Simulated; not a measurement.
Records of electronic-structure calculations.

## F-SiC-H chair bilayer (like faces together) in a perpendicular field

The cell holds 8 atoms: 2 H, 2 C, 2 Si and 2 F. Cell: a = 3.116 Å, b = 3.116 Å, c = 27.020 Å, α = 90.0°, β = 90.0°, γ = 120.0°. Regions: layer 1: F-SiC-H chair, 4 atoms (1 H, 1 C, 1 Si and 1 F); layer 2: F-SiC-H chair, 4 atoms (1 H, 1 C, 1 Si and 1 F). Vacuum lies along c.

- method: plane-wave DFT, PBE-D3(BJ), built-in PAW (and 2 further levels or steps)
- program: unnamed code
- settings of one run: cutoff 420 eV, 18×18×1 k-mesh, smearing width 0.05 eV, 2 layers, stack F-SiC-H chair bilayer (like faces together), PAW set soft 2
- cost: 9 runs, 5.3 min in all on 2 threads of Arm Neoverse V2, shared host (the runs of this entry)
- notes: The program’s warnings: xc potential rough in thin density. Semilocal functionals give gaps that are too small, and excitons are not included.
- gap without field: 3.48 eV
- ionisation energy, upper face: 4.31 eV
- electron affinity, upper face: 0.833 eV
- equivalent conductor thickness, atoms held: 6.44 Å

The induced dipole equals that of a perfect conductor 6.44 Å thick, while the outer atoms lie 9.02 Å apart; an out-of-plane ε follows only once a thickness t is chosen, by 1 − 1/ε = 6.44 Å / t. The gap goes from 3.48 eV to 1.69 eV at 0.35 V/Å. In a field the lowest empty level of a wide-gap layer can be a state in the vacuum, whose place depends on the cell.

[Hosts, paths, dates, database ids (printed as entryN), source tags and the programs' standing remarks are cut or masked in the printed files.]

[Maps of the electrostatic potential energy from the program leave out the sawtooth potential of an applied field or a dipole correction, so their vacuum need not be flat; planar profiles and work functions include it.]
